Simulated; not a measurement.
## Moving the knobs of a GW run on CaI2 (2H monolayer)

A base run on CaI2 (2H monolayer), then changed inputs.

Calculated with an electronic-structure code; G0W0 on PBE, plane waves, PAW.

This is a report of a sequence of runs, with most program output left out.

In doubt: GW ran without a cut-off Coulomb interaction for the vacuum (step 4), so the values of those runs are not to be relied on.

## 1. The starting structure

The cell holds 3 atoms: 1 Ca and 2 I. Cell: a = 4.377 Å, b = 4.377 Å, c = 31.000 Å, α = 90.0°, β = 90.0°, γ = 120.0°. Vacuum lies along c.

The structure was relaxed with PBE. The runs that relaxed it are not among those shown. Spin-orbit coupling is left out unless a step names it. The default PAW set here is soft_2. Its files were made with PBE. The Coulomb interaction is cut off across the vacuum.

## 2. The base run: 3×3×1 mesh, 317 empty bands, screening to 42 eV

Now the one-shot GW correction: screening in the RPA, then the self-energy of the levels asked for.

Input file input.yaml:

```yaml
crystal:
  lattice:
    - [4.3768936051, 0.0, 0.0]
    - [-2.1884468026, 3.7905010517, 0.0]
    - [0.0, 0.0, 31.0]
  atoms:
    - { symbol: Ca, position: [0.3333333333, 0.6666666667, 0.5] }
    - { symbol: I, position: [0.6666666667, 0.3333333333, 0.5627600542] }
    - { symbol: I, position: [0.6666666667, 0.3333333333, 0.4372399458] }
  periodic: [true, true, false]
kpoints:
  mp_grid: { grid: [3, 3, 1] }
hamiltonian:
  xc: pbe
scf:
  occupations: { method: fixed }
gw:
  n_empty_bands: 317
  ecut_chi: 42.0
  qp_bands: [v2, c2]
  qp_kpoints: band_edges
  screening: { model: contour_deformation }
```

Started as:

```bash
$ dft run input.yaml --threads 4 --pin off --max-ram 13824MiB --backend cpu --events-out ev --progress --plain --runs-dir out
```

Elapsed: 48 s, on 4 threads of Arm Neoverse V1, shared host; peak memory 2.8 GiB; 3 min of CPU time.

Numbers from this step:

```
bands summed                                 : 339
plane waves in the screening matrix          : 315
q-points in the mesh                         : 9
G0W0 gap on the mesh                         : 5.959 eV
k of the valence top                         : 0, 0, 0
k of the conduction bottom                   : 0, 0.3333, 0
starting gap on the mesh                     : 3.481 eV
Z at the valence top                         : 0.7957
Z at the conduction bottom                   : 0.8011
least direct G0W0 gap on the computed points : 6.009 eV
```

The gap on the mesh goes from 3.48 eV to 5.96 eV, a correction of +2.48 eV. Between the two edge states, bare exchange in place of the xc potential would open the gap by 7.95 eV, and correlation takes back 5.47 eV.

## 3. Variant: taller cell

The cell differs from the one that the last finished run ended in (c 31.000 → 43.000 Å).

Input file input.yaml:

```yaml
crystal:
  lattice:
    - [4.3768936051, 0.0, 0.0]
    - [-2.1884468026, 3.7905010517, 0.0]
    - [0.0, 0.0, 43.0]
  atoms:
    - { symbol: Ca, position: [0.3333333333, 0.6666666667, 0.5] }
    - { symbol: I, position: [0.6666666667, 0.3333333333, 0.5452456205] }
    - { symbol: I, position: [0.6666666667, 0.3333333333, 0.4547543795] }
  periodic: [true, true, false]
kpoints:
  mp_grid: { grid: [3, 3, 1] }
hamiltonian:
  xc: pbe
scf:
  occupations: { method: fixed }
gw:
  n_empty_bands: 440
  ecut_chi: 42.0
  qp_bands: [v2, c2]
  qp_kpoints: band_edges
  screening: { model: contour_deformation }
```

Elapsed: 1.9 min, on 4 threads; peak memory 4.8 GiB.

The G0W0 gap on the mesh is 5.957 eV.

Against the base:

| setting | base | variant |
| --- | --- | --- |
| empty bands | 317 | 440 |
| cell height (Å) | 31.0 | 43.0 |

| quantity | variant | base |
| --- | --- | --- |
| starting gap on the mesh | 3.481 | 3.481 |
| G0W0 gap on the mesh | 5.957 | 5.959 |
| least direct G0W0 gap on the computed points | 6.007 | 6.009 |
| Z at the valence top | 0.796 | 0.796 |
| Z at the conduction bottom | 0.801 | 0.801 |

## 4. Variant: repeated sheets, Coulomb interaction not cut

The cell differs from the one that the last finished run ended in (c 43.000 → 15.900 Å).

Input file input.yaml:

```yaml
crystal:
  lattice:
    - [4.3768936051, 0.0, 0.0]
    - [-2.1884468026, 3.7905010517, 0.0]
    - [0.0, 0.0, 15.9]
  atoms:
    - { symbol: Ca, position: [0.3333333333, 0.6666666667, 0.5] }
    - { symbol: I, position: [0.6666666667, 0.3333333333, 0.6223623698] }
    - { symbol: I, position: [0.6666666667, 0.3333333333, 0.3776376302] }
  periodic: [true, true, true]
kpoints:
  mp_grid: { grid: [3, 3, 1] }
hamiltonian:
  xc: pbe
scf:
  occupations: { method: fixed }
gw:
  n_empty_bands: 163
  ecut_chi: 42.0
  qp_bands: [v2, c2]
  qp_kpoints: band_edges
  screening: { model: contour_deformation }
```

Elapsed: 9.4 s, on 4 threads; peak memory 1 GiB; 33 s of CPU time.

Against the base:

| setting | base | variant |
| --- | --- | --- |
| empty bands | 317 | 163 |
| cell height (Å) | 31.0 | 15.9 |
| Coulomb cut-off | across the vacuum | none |

| quantity | variant | base |
| --- | --- | --- |
| starting gap on the mesh | 3.481 | 3.481 |
| G0W0 gap on the mesh | 5.823 | 5.959 |
| least direct G0W0 gap on the computed points | 5.877 | 6.009 |
| Z at the valence top | 0.791 | 0.796 |
| Z at the conduction bottom | 0.797 | 0.801 |

## 5. Results

| Property | Result |
| --- | --- |
| base | 5.96 eV, 48 s |
| taller cell | 5.96 eV, 1.9 min |
| repeated sheets, Coulomb interaction not cut | 5.82 eV, 9.4 s |

What this shows: Taller cell: the gap moves by −0.002 eV and the time by a factor of 2.3. The variant differs from the base in empty bands and cell height together, so the change can't be laid to one of them. Repeated sheets, Coulomb interaction not cut: the gap moves by −0.14 eV and the time by a factor of 0.20; such settings are too crude to quote. The variant differs from the base in empty bands, cell height and Coulomb cut-off together, so the change can't be laid to one of them. All runs here use a coarse mesh and modest cutoffs; they test settings and are not final values. The mesh in the plane is coarse for a sheet; gap and any exciton binding can still move on denser ones. The many-body steps are scalar-relativistic: spin-orbit coupling is not in them.

[Paths, hosts, dates, memory and timing lines, banners, echoed tables and standing remarks are left out of the program output.]

[Logs are printed without paths, hosts, clocks, repeated set-up lines and the standing remarks that a program may print on its own settings, such as how far it seeks lower states.]

[Runs of the session that timed out or met a known fault of the program may be left out.]

[Cells called generated may have been cut or substituted from an entry of the Crystallography Open Database or the Materials Project.]

[Hosts, paths, dates, database ids (printed as entryN), source tags and the programs' standing remarks are cut or masked in the printed files.]
